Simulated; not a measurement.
Simulated STM of 2H-WS2 on Zr(0001). The cell holds 7 atoms: 4 Zr, 2 S and 1 W. Its edges and angles: a = 3.180 Å, b = 3.180 Å, c = 31.194 Å, α = 90.0°, β = 90.0°, γ = 120.0°. Vacuum lies along c. The calculation used plane-wave DFT, PBE-D3(BJ), built-in PAW; Tersoff-Hamann images (and 1 further level or step), with cutoff 420 eV, 24×24×1 k-mesh, Fermi-Dirac occupations, smearing width 0.05 eV, surface 2H-WS2 on Zr(0001), biases (-0.2, -0.7, -1.5, 0.2, 0.7, 1.5) V, heights (3.5) Å in one of its runs. The work function is 4.50 eV. The filled states, sample bias -0.2 V, setpoint the mean density at 3.5 Å are corrugation 0.075 Å, highest over S. The filled states, sample bias -0.7 V, setpoint the mean density at 3.5 Å are corrugation 0.088 Å, highest over S and the filled states, sample bias -1.5 V, setpoint the mean density at 3.5 Å are corrugation 0.10 Å, highest over S. The empty states, sample bias +0.2 V, setpoint the mean density at 3.5 Å are corrugation 0.073 Å, highest 1.8 Å off the nearest upper atom (S). The empty states, sample bias +0.7 V, setpoint the mean density at 3.5 Å are corrugation 0.043 Å, highest over S. The empty states, sample bias +1.5 V, setpoint the mean density at 3.5 Å are corrugation 0.030 Å, highest over S. It took 4 runs, 70 s in all on 2 threads of AMD EPYC 9R45, shared host (the runs of this entry). The bright spots lie over S in the filled states and over a site between the upper atoms or, by bias and height, over S in the empty states, with corrugations from 0.030 to 0.10 Å. Between 3 and 5 Å the density falls as exp(−2κz) with κ from 1.02 to 1.25 Å⁻¹, so the current drops by a factor of 7.7 to 12 per ångström. The program's warnings: xc potential rough in thin density. The metal is strained in the plane to fit the layer, and one registry was run. Spin-orbit coupling is left out, which matters for the bands of elements this heavy.

```xyz
7
Lattice="3.1800 0.0000 0.0000 -1.5900 2.7540 0.0000 0.0000 0.0000 31.1937" Properties=species:S:1:pos:R:3
Zr    0.0000    1.8360    8.5000
Zr    0.0000    0.0000   11.0727
Zr    0.0000    1.8360   13.6775
Zr    0.0000    0.0000   16.2382
S     0.0000    0.0000   18.8863
W     1.5900    0.9180   20.4899
S     0.0000    0.0000   22.0536
```

[Logs are printed without paths, hosts, clocks, repeated set-up lines and the standing remarks that a program may print on its own settings, such as how far it seeks lower states.]

[Hosts, paths, dates, database ids (printed as entryN), source tags and the programs' standing remarks are cut or masked in the printed files.]
